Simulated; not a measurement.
**1T-TaSe2 bilayer (AA) in a perpendicular field**

Wanted: the out-of-plane response of the 1T-TaSe2 bilayer (AA). A positive field points along +c.

Program: an electronic-structure code. Level of theory: plane-wave DFT, PBE-D4, built-in PAW. Results are calculated unless marked as measured.

## (1) The structure

The cell holds 6 atoms: 4 Se and 2 Ta. Its edges and angles: a = 3.470 Å, b = 3.470 Å, c = 52.235 Å, α = 90.0°, β = 90.0°, γ = 120.0°. Regions: layer 1: 1T-TaSe2, 3 atoms (2 Se and 1 Ta); layer 2: 1T-TaSe2, 3 atoms (2 Se and 1 Ta). Vacuum lies along c.

## (2) Relaxing the slab

The starting cell is a guess, so the in-plane lattice and the atoms are relaxed first, with the slab cut off from its images along the normal.

The input, input.yaml:

```yaml
crystal:
  lattice:
    - [3.47, 0.0, 0.0]
    - [-1.735, 3.0051081511, 0.0]
    - [0.0, 0.0, 52.2353743538]
  atoms:
    - { symbol: Se, position: [0.6666666667, 0.3333333333, 0.3981975865] }
    - { symbol: Ta, position: [0.0, 0.0, 0.4342621043], spin: 1.0 }
    - { symbol: Se, position: [0.3333333333, 0.6666666667, 0.4703266221] }
    - { symbol: Se, position: [0.6666666667, 0.3333333333, 0.5296733779] }
    - { symbol: Ta, position: [0.0, 0.0, 0.5657378957], spin: 1.0 }
    - { symbol: Se, position: [0.3333333333, 0.6666666667, 0.6018024135] }
  periodic: [true, true, false]
magnetization:
  spin_polarized: true
kpoints:
  mp_grid: { grid: [12, 12, 1] }
hamiltonian:
  xc: pbe
  dispersion: d4
scf:
  occupations: { method: fermi_dirac, width: 0.05 }
  convergence: { dr2_threshold: 1.0e-09 }
relax:
  f_tol: 0.004
  max_steps: 90
  cell: {}
output:
  write_potential: true
  write_density: true
  volumetric_format: npy
```

Command:

```console
$ dft run input.yaml --threads 4 --pin off --max-ram 12288MiB --backend cpu --events-out ev --progress --plain --runs-dir out
```

Numbers of over 12 decimals in the logs are rounded to 6 here.

The log of the run:

```text
Warning: relax.cell: scf.convergence.dr2_threshold = 1e-9 eV is looser than the 1.40905046054e-10 eV advised for a relaxation that steers and ends on the stress (1e-10 eV for each atom of the cell: 6, times the square of relax.cell.stress_2d_tol = 0.05 N/m over 20.6 Å (the atoms' height at the walk's start and 5 Å past either face), 2.423e-2 GPa, over a crystal's default 0.05). What an SCF threshold leaves in a stress goes as its square root, and in the free energy as the threshold itself, and one threshold admits the most on a small cell: [figures from the program's tests cut] Set scf.convergence.dr2_threshold to 1.40905046054e-10 eV or tighter. [rest of the remark cut]
Engine: dft, aarch64-unknown-linux-gnu
Pseudopotentials: kind: paw
Pseudopotential: Se, paw, valence charge 16, recommended cutoff 420 eV (normal), Se.paw
Pseudopotential: Ta, paw, valence charge 13, recommended cutoff 420 eV (normal), Ta.paw
Functional definition: PBE
  parameter kappa = 0.804
  parameter beta = 0.066725
  exchange = pbe_x(kappa = kappa, mu = beta*pi^2/3)
  correlation = pbe_c(beta = beta)
Crystal: 6 atoms, lattice volume = 544.696 Å³
Basis set: ecut = 420 eV, 10609 PW (Γ), exchange–correlation on 48×48×720 points (8 copies of the dense FFT grid, shifted against one another)
Bands: 56, of which v1, the nominal top of the filled ones, is band 45 counted from 1 (44 counted from 0)
Symmetry: 12 space group operations
Space group: P-3m1 (ITA 164), of the structure as read, at distance tolerance 8.2e-5 Å
Magnetic group: BNS 164.85 (UNI 1315), of the structure as read, at distance tolerance 8.2e-5 Å
k-points: 19 of 144
Non-local potential: Se, projectors of the file, l = 0: 2, l = 1: 2, l = 2: 3, l = 3: 1
Non-local potential: Ta, projectors of the file, l = 0: 3, l = 1: 2, l = 2: 2, l = 3: 1
PAW form: soft (Blöchl's): semilocal exchange-correlation on the pseudo side does not see the compensation charge
PAW one-centre angular grid: Se, 590 points (default); XC on 64 Gauss nodes
PAW one-centre angular grid: Ta, 590 points (default); XC on 64 Gauss nodes
Initial density: superposition of atomic densities (neutral atoms: chi_scale 0, normalization atom)
Starting moments: Σ|m| = 2 μB on 2 of 6 sites
Initial wavefunctions: pseudopotential atomic-orbital guess
Functional: x = pbe(κ = 0.804, μ = 0.219515), c = pbe(β = 0.066725)
iter 1 solved again at ethr=2.81e-3 eV; its pass at ethr=3.10e-3 eV (dr2=2.53e0 eV) is discarded
SCF iter   1: F=—  HF=-41746.766187 eV  |F-HF|=—  |Δ(HF+E_count)|=         —  Δρ=1.09e-2 (↑1.09e-2 ↓8.01e-3)  dr2=2.51e0  dr2_m=7.36e-2  M=0.921 μB ∫|m|=1.331 μB  β_m=0.30  ethr=2.81e-3  ⟨swp⟩=1.9  Hψ=13910  notcnv=0
Mixer restart at iter 1: flushing history
preconditioner: auto → LDOS  [metal: Δε(μ)=0.033 eV  Ē_g=8.333 eV  σ=0.050 eV  W_gap=0.16  n_scr=32 (ndim 8)  ℏωp=9.3 eV  f_vac=0.724  D(μ)=3.12/eV (n_scr^D=16)]
spin=Collinear: LDOS preconditioning applied to the charge; magnetization (m = ρ↑ − ρ↓) channel mixes plain (no charge-response kernel on spin).
SCF iter   2: F=—  HF=-41746.346148 eV  |F-HF|=—  |Δ(HF+E_count)|=   4.20e-1  Δρ=7.55e-3 (↑7.55e-3 ↓5.34e-3)  dr2=9.84e-1  dr2_m=4.34e-2  M=0.828 μB ∫|m|=1.221 μB  β_m=0.52  ethr=2.79e-3  ⟨swp⟩=2.9  Hψ=3251  notcnv=0
SCF iter   3: F=—  HF=-41746.203028 eV  |F-HF|=—  |Δ(HF+E_count)|=   1.43e-1  Δρ=2.54e-3 (↑2.54e-3 ↓1.74e-3)  dr2=4.39e-2  dr2_m=1.18e-2  M=0.570 μB ∫|m|=0.878 μB  β_m=0.58  ethr=1.09e-3  ⟨swp⟩=4.1  Hψ=4071  notcnv=0  defer=10
SCF iter   4: F=—  HF=-41746.283611 eV  |F-HF|=—  |Δ(HF+E_count)|=         —  Δρ=2.05e-3 (↑2.05e-3 ↓2.05e-3)  dr2=1.90e-3  dr2_m=2.01e-2  M=0.192 μB ∫|m|=0.378 μB  β_m=0.58  ethr=4.88e-5  ⟨swp⟩=3.0  Hψ=4433  notcnv=0  defer=73
SCF iter   5: F=—  HF=-41746.287830 eV  |F-HF|=—  |Δ(HF+E_count)|=   4.22e-3  Δρ=1.22e-3 (↑1.22e-3 ↓1.21e-3)  dr2=2.92e-4  dr2_m=7.25e-3  M=0.124 μB ∫|m|=0.252 μB  β_m=0.79  ethr=2.11e-6  ⟨swp⟩=3.3  Hψ=4509  notcnv=0  defer=73
SCF iter   6: F=—  HF=-41746.292209 eV  |F-HF|=—  |Δ(HF+E_count)|=   4.38e-3  Δρ=1.76e-4 (↑1.52e-4 ↓1.76e-4)  dr2=5.56e-5  dr2_m=1.27e-4  M=0.020 μB ∫|m|=0.048 μB  β_m=0.82  ethr=3.25e-7  ⟨swp⟩=4.3  Hψ=5416  notcnv=0  defer=77
SCF iter   7: F=—  HF=-41746.292434 eV  |F-HF|=—  |Δ(HF+E_count)|=   2.25e-4  Δρ=5.33e-5 (↑5.33e-5 ↓5.25e-5)  dr2=8.07e-6  dr2_m=1.29e-5  M=0.006 μB ∫|m|=0.015 μB  β_m=0.83  ethr=6.18e-8  ⟨swp⟩=3.4  Hψ=4654  notcnv=0  defer=79
SCF iter   8: F=—  HF=-41746.292459 eV  |F-HF|=—  |Δ(HF+E_count)|=   2.54e-5  Δρ=1.32e-5 (↑1.32e-5 ↓6.57e-6)  dr2=4.46e-6  dr2_m=2.23e-7  M=0.000 μB ∫|m|=0.002 μB  β_m=0.75  ethr=8.96e-9  ⟨swp⟩=3.9  Hψ=5058  notcnv=0  defer=79
SCF iter   9: F=—  HF=-41746.292459 eV  |F-HF|=—  |Δ(HF+E_count)|=   2.42e-7  Δρ=4.02e-6 (↑3.71e-6 ↓4.02e-6)  dr2=8.97e-8  dr2_m=6.65e-8  M=-0.000 μB ∫|m|=0.000 μB  β_m=0.88  ethr=4.96e-9  ⟨swp⟩=3.3  Hψ=4076  notcnv=0  defer=79
SCF iter  10: F=—  HF=-41746.292460 eV  |F-HF|=—  |Δ(HF+E_count)|=   3.14e-7  Δρ=6.21e-7 (↑5.50e-7 ↓6.21e-7)  dr2=7.83e-9  dr2_m=9.82e-10  M=-0.000 μB ∫|m|=0.000 μB  β_m=0.82  ethr=9.97e-11  ⟨swp⟩=4.0  Hψ=4672  notcnv=0  defer=79
SCF iter  11: F=—  HF=-41746.292460 eV  |F-HF|=—  |Δ(HF+E_count)|=   1.57e-9  Δρ=2.55e-7 (↑2.55e-7 ↓2.33e-7)  dr2=6.96e-10  dr2_m=2.22e-10  M=-0.000 μB ∫|m|=0.000 μB  β_m=0.83  ethr=8.70e-12  ⟨swp⟩=3.2  Hψ=4337  notcnv=0  defer=79
SCF iter  12: F=-41746.292460 eV  HF=-41746.292460 eV  |F-HF|=1.16e-10  |Δ(HF+E_count)|=   4.38e-9  Δρ=8.34e-8 (↑7.88e-8 ↓8.34e-8)  dr2=2.63e-11  dr2_m=2.87e-11  M=-0.000 μB ∫|m|=0.000 μB  ethr=1.00e-12  ⟨swp⟩=7.4  Hψ=14561  notcnv=0
WARN: the starting moments were not kept: the SCF closed with an absolute magnetisation of 1.5e-5 μB, where they sum to 2 μB in size (2 sites). That is at most 0.1 of that sum. Measured as dr2_m measures the in/out step, that magnetisation stands 1.0e-11 eV from none, at or under the dr2_threshold of 1.0e-9 eV: it is no larger than a step whose dr2_m would equal this threshold. The system may hold no moment; this SCF [...]
SCF 1 converged in 12 iterations: F = -41746.292460 eV  dr2 = 2.63e-11
  greatest PAW one-centre occupation: 1.000 electrons in one spin orbital (limit 2), on the Se atom at site 3 (counted from 0), in its partial waves of l = 2
relax step   1: F+E_penalty+E_count = -41746.29245971 eV  Δ(F+E_penalty+E_count) = +0.000e0 eV  max|allowed force component| = 2.332e0 eV/Å  Δτ_max = 0.0000 Å  P = -11.664 N/m  Ω = 544.696 Å³  fix = [c, alpha, beta]  reactions: c -0.000 N/m  (12 SCF iters, accepted)
Crystal: 6 atoms, lattice volume = 535.976 Å³
[...]
relax step   6: F+E_penalty+E_count = -41747.47736172 eV  Δ(F+E_penalty+E_count) = -6.977e-3 eV  max|allowed force component| = 7.651e-3 eV/Å  Δτ_max = 0.0579 Å  P = +0.129 N/m  Ω = 539.273 Å³  energy of the carried Pulay correction = +1.766e-4 eV  fix = [c, alpha, beta]  reactions: c +0.000 N/m  (9 SCF iters, accepted)
[...]
relax step   7: F+E_penalty+E_count = -41747.47760441 eV  Δ(F+E_penalty+E_count) = -2.427e-4 eV  max|allowed force component| = 2.207e-2 eV/Å  Δτ_max = 0.0163 Å  P = -0.069 N/m  Ω = 539.755 Å³  energy of the carried Pulay correction = +1.608e-4 eV  fix = [c, alpha, beta]  reactions: c -0.000 N/m  (8 SCF iters, accepted)
[...]
relax step   8: F+E_penalty+E_count = -41747.47764748 eV  Δ(F+E_penalty+E_count) = -4.307e-5 eV  max|allowed force component| = 1.210e-3 eV/Å  Δτ_max = 0.0015 Å  P = +0.000 N/m  Ω = 539.802 Å³  energy of the carried Pulay correction = +1.593e-4 eV  fix = [c, alpha, beta]  reactions: c +0.000 N/m  (6 SCF iters, accepted)
Initial wavefunctions: pseudopotential atomic-orbital guess (no wavefunctions were taken with the density)
iter 1 solved again at ethr=4.37e-7 eV; its pass at ethr=3.10e-3 eV (dr2=3.93e-4 eV) is discarded
SCF iter   1: F=—  HF=-41747.477575 eV  |F-HF|=—  |Δ(HF+E_count)|=         —  Δρ=2.73e-6 (↑2.72e-6 ↓2.73e-6)  dr2=2.89e-8  dr2_m=3.85e-12  M=-0.000 μB ∫|m|=0.000 μB  β_m=0.65  ethr=4.37e-7  ⟨swp⟩=6.6  Hψ=19704  notcnv=0
eigensolver tolerance schedule: the retry pair's looser diagonalisation over-reported the residual by 13620.98 of it (diagonalisation noise at an unbounded share of the residual, at the tolerance the schedule requests for it); recorded, not acted on — ethr = c·dr2/N_el stays at c = 1.0e-1
preconditioner: auto → LDOS  [metal: Δε(μ)=0.029 eV  Ē_g=8.823 eV  σ=0.050 eV  W_gap=0.15  n_scr=26 (ndim 8)  ℏωp=9.3 eV  f_vac=0.748  D(μ)=3.57/eV (n_scr^D=18)]
spin=Collinear: LDOS preconditioning applied to the charge; magnetization (m = ρ↑ − ρ↓) channel mixes plain (no charge-response kernel on spin).
SCF iter   2: F=—  HF=-41747.477459 eV  |F-HF|=—  |Δ(HF+E_count)|=   1.16e-4  Δρ=1.18e-6 (↑1.18e-6 ↓1.18e-6)  dr2=2.03e-8  dr2_m=1.56e-12  M=-0.000 μB ∫|m|=0.000 μB  β_m=0.42  ethr=3.21e-11  ⟨swp⟩=6.9  Hψ=8512  notcnv=0
SCF iter   3: F=—  HF=-41747.477459 eV  |F-HF|=—  |Δ(HF+E_count)|=   3.59e-9  Δρ=8.40e-7 (↑8.40e-7 ↓8.40e-7)  dr2=4.27e-9  dr2_m=1.23e-12  M=-0.000 μB ∫|m|=0.000 μB  β_m=0.71  ethr=2.25e-11  ⟨swp⟩=2.2  Hψ=3918  notcnv=0
SCF iter   4: F=-41747.477459 eV  HF=-41747.477459 eV  |F-HF|=4.32e-9  |Δ(HF+E_count)|=  1.46e-10  Δρ=1.68e-7 (↑1.68e-7 ↓1.65e-7)  dr2=2.98e-10  dr2_m=1.56e-13  M=-0.000 μB ∫|m|=0.000 μB  ethr=1.11e-12  ⟨swp⟩=16.0  Hψ=17745  notcnv=0
the starting moments were not kept: the SCF closed with an absolute magnetisation of 2.5e-6 μB, where they sum to 2 μB in size (2 sites). That is at most 0.1 of that sum. Measured as dr2_m measures the in/out step, that magnetisation stands 3.6e-13 eV from none, at or under the dr2_threshold of 1.0e-9 eV: it is no larger than a step whose dr2_m would equal this threshold.
SCF 9 converged in 4 iterations: F = -41747.477459 eV  dr2 = 2.98e-10
relax step   9: F+E_penalty+E_count = -41747.47745922 eV  Δ(F+E_penalty+E_count) = +1.883e-4 eV  max|allowed force component| = 1.171e-3 eV/Å  Δτ_max = 0.0000 Å  P = +0.005 N/m  Ω = 539.802 Å³  fix = [c, alpha, beta]  reactions: c +0.000 N/m  stress off target by 4.69e-3 N/m on what of the cell is left free  SCF on the basis re-selected at this cell (its energy is not comparable with the rows above)  (4 SCF iters)
basis re-selected at this cell: Δ(F+E_penalty+E_count) = +1.883e-4 eV, ΔP = +0.004 N/m vs the last step (what re-selecting the basis moved, of the pressure what is left beyond the Pulay correction that the steps carried, after the strain that the cell walked since its last selection, with what the two solves' SCF thresholds leave and, on support functions, any second-order correction that the steps lacked; it is no m [...]
WARN: The input density's exchange-correlation potential varies sharply where the density is thin. Do not read a vacuum level from v_tot or v_xc, or from such a field of the output density. On a cell that repeats whose density bears no net charge and no dipole along the vacuum's axis use v_es (v_loc + v_h of the components); under efield.dipole_correction with no amplitude use v_es + v_field, which holds any external [...]
SCF converged after 4 iterations
Magnetization: -0.0000 μB (45.0000 up, 45.0000 down)
Absolute magnetization: 0.0000 μB (∫|ρ↑−ρ↓|, with the PAW one-centre terms)
Spin contamination: 0.0000 ħ² per cell (⟨S²⟩ above its minimum at these occupations)
Per-site moments (μB) at R_I (Å): [(7.633739482844798e-8, 1.073756), (-5.762573155412773e-7, 1.070516), (6.326771328549121e-8, 1.070516), (6.32677134025231e-8, 1.070516), (-5.762573155777951e-7, 1.070516), (7.633739466192875e-8, 1.073756)]
Free energy (F): -41747.477459 eV
Harris-Foulkes:  -41747.477459 eV  (|F-HF|=4.32e-9)
Internal energy: -41747.448974 eV  (E = F + TS)
E sigma→0 (E₀):  -41747.463217 eV
Entropy (-TS):   -0.028485 eV (-4.748 meV/atom)
Fermi energy:    -4.722341 eV
--- Per-component energies (eV) ---
  E_band       = -3229.266509
  E_kinetic    = 1207.017942
  E_local      = -654613.055711  (includes V_loc(G=0)·N_el)
  E_nonlocal   = -2354.476074
  E_hartree    = 326341.914700
  E_xc         = -855.162306
  E_vxc        = -802.674340  (∫ρ·V_xc dr)
  E_paw        = -24438.127351  (= ΣΔE_a)
  E_vpaw       = 650.093003  (= ΣTr[D̂ρ^β])
  E_aug_tail   = -0.001994  (compensation charges beyond the density's cutoff)
  E_ewald      = 312966.368928
  E_disp       = -1.927108  (pairwise vdW)
  E_smearing   = -0.028485  (= −TS)
  E_closure    = 0.000000  (closes the sum)
  Σ components = -41747.477459   (vs F -41747.477459, Δ=0.00e0)
--- Forces (eV/Å), atoms counted from 1 ---
  atom   1  Se    -0.00000000     0.00000000     0.00117096
  atom   2  Ta    -0.00000000    -0.00000000    -0.00062908
  atom   3  Se     0.00000000    -0.00000000    -0.00064806
  atom   4  Se    -0.00000000     0.00000000     0.00064806
  atom   5  Ta     0.00000000     0.00000000     0.00062908
  atom   6  Se     0.00000000    -0.00000000    -0.00117096
  max |Σ_I F_I| component: 5.78e-19 eV/Å
--- 2D stress c σ (N/m, compression-positive) ---
        0.004689      -0.000000       0.000000
        0.000000       0.004689       0.000000
        0.000000       0.000000       0.000000
  P = ½ c Tr σ = 0.0047 N/m
--- Band table (eV; the first three rows and the last of 38) ---
  k-point 0 ↑: bands = [... 41 lower, -4.7916, -4.7841, -4.6810, -4.6810, -4.4678, -4.4678, -4.4571, -4.4571, ... 7 higher]
  k-point 1 ↑: bands = [... 41 lower, -5.7049, -5.3429, -5.2496, -4.7395, -4.4366, -4.0482, -3.9285, -3.8918, ... 7 higher]
  k-point 2 ↑: bands = [... 41 lower, -6.2070, -5.9001, -5.7944, -4.9210, -4.7098, -3.7807, -3.4135, -3.3472, ... 7 higher]
  k-point 18 ↓: bands = [... 41 lower, -8.0101, -8.0101, -7.9181, -3.4539, -3.4539, -3.2176, -3.2047, -3.0335, ... 7 higher]
  the weakly bound empty levels are not read free of the cell's end (no_gap_told)
--- Relaxed structure (8 steps of the walk, 8 accepted, 1 SCFs on fresh bases) ---
  F+E_penalty+E_count = -41747.47745922 eV   max|allowed force component| = 1.171e-3 eV/Å   (the final SCF, on the basis selected at the relaxed cell)
  cell:  # Å, volume = 539.8018 Å³
    - [3.454375, 0.0, 0]
    - [-1.727187, 2.991577, 0]
    - [0, 0, 52.2353743538]
  atoms:
    - { symbol: Se, position: [0.666667, 0.333333, 0.408276] }
    - { symbol: Ta, position: [6.7273403547454575e-18, 0, 0.440300] }
    - { symbol: Se, position: [0.333333, 0.666667, 0.472090] }
    - { symbol: Se, position: [0.666667, 0.333333, 0.527910] }
    - { symbol: Ta, position: [-6.727340354745458e-18, 0, 0.559700] }
    - { symbol: Se, position: [0.333333, 0.666667, 0.591724] }
```

It took 3 min on 4 threads of Arm Neoverse V1, shared host; peak memory 1.6 GiB; 12 min of CPU time.

Relaxation path:

| step | energy less that of the first step (eV) | largest force component (eV/Å) | volume (Å³) |
| --- | --- | --- | --- |
| 1 | 0.0000 | 2.3320 | 544.70 |
| 2 | -1.1227 | 0.2738 | 535.98 |
| 3 | -1.1702 | 0.0671 | 537.43 |
| 4 | -1.1728 | 0.1155 | 537.65 |
| 5 | -1.1779 | 0.1809 | 538.96 |
| 6 | -1.1849 | 0.0077 | 539.27 |
| 7 | -1.1851 | 0.0221 | 539.75 |
| 8 | -1.1852 | 0.0012 | 539.80 |
| 9* | -1.1850 | 0.0012 | 539.80 |

Relaxation steps marked * repeat the geometry before them on a plane-wave basis chosen anew for their cell, so energy and pressure can jump there.

The run keeps the 12 symmetry operations that it works with, so distortions that break them were not tested.

| cell as run | before | after | change |
| --- | --- | --- | --- |
| a (Å) | 3.470 | 3.454 | -0.5 % |
| b (Å) | 3.470 | 3.454 | -0.5 % |

The atoms that moved most (Å, along periodic axes as changes of fractional coordinates times the final cell, across vacuum about the mean position):

| atom | dx | dy | dz | length |
| --- | --- | --- | --- | --- |
| Se6 | 0.000 | 0.000 | -0.526 | 0.526 |
| Se1 | 0.000 | 0.000 | 0.526 | 0.526 |
| Ta5 | 0.000 | 0.000 | -0.315 | 0.315 |
| Ta2 | 0.000 | 0.000 | 0.315 | 0.315 |
| Se3 | 0.000 | 0.000 | 0.092 | 0.092 |
| Se4 | 0.000 | 0.000 | -0.092 | 0.092 |

Final coordinates:

```xyz
6
Lattice="3.4544 0.0000 0.0000 -1.7272 2.9916 0.0000 0.0000 0.0000 52.2354" Properties=species:S:1:pos:R:3
Se    1.7272    0.9972   21.3264
Ta    0.0000    0.0000   22.9992
Se    0.0000    1.9944   24.6598
Se    1.7272    0.9972   27.5756
Ta    0.0000    0.0000   29.2361
Se    0.0000    1.9944   30.9089
```

This step gave:

```yaml
energy_at_zero_smearing: -41747.4632 eV
```

The lattice constant a goes from 3.470 to 3.454 Å.

[end of part 1 of 3]

[Logs are printed without paths, hosts, clocks, repeated set-up lines and the standing remarks that a program may print on its own settings, such as how far it seeks lower states.]

[Hosts, paths, dates, database ids (printed as entryN), source tags and the programs' standing remarks are cut or masked in the printed files.]

[Maps of the electrostatic potential energy from the program leave out the sawtooth potential of an applied field or a dipole correction, so their vacuum need not be flat; planar profiles and work functions include it.]
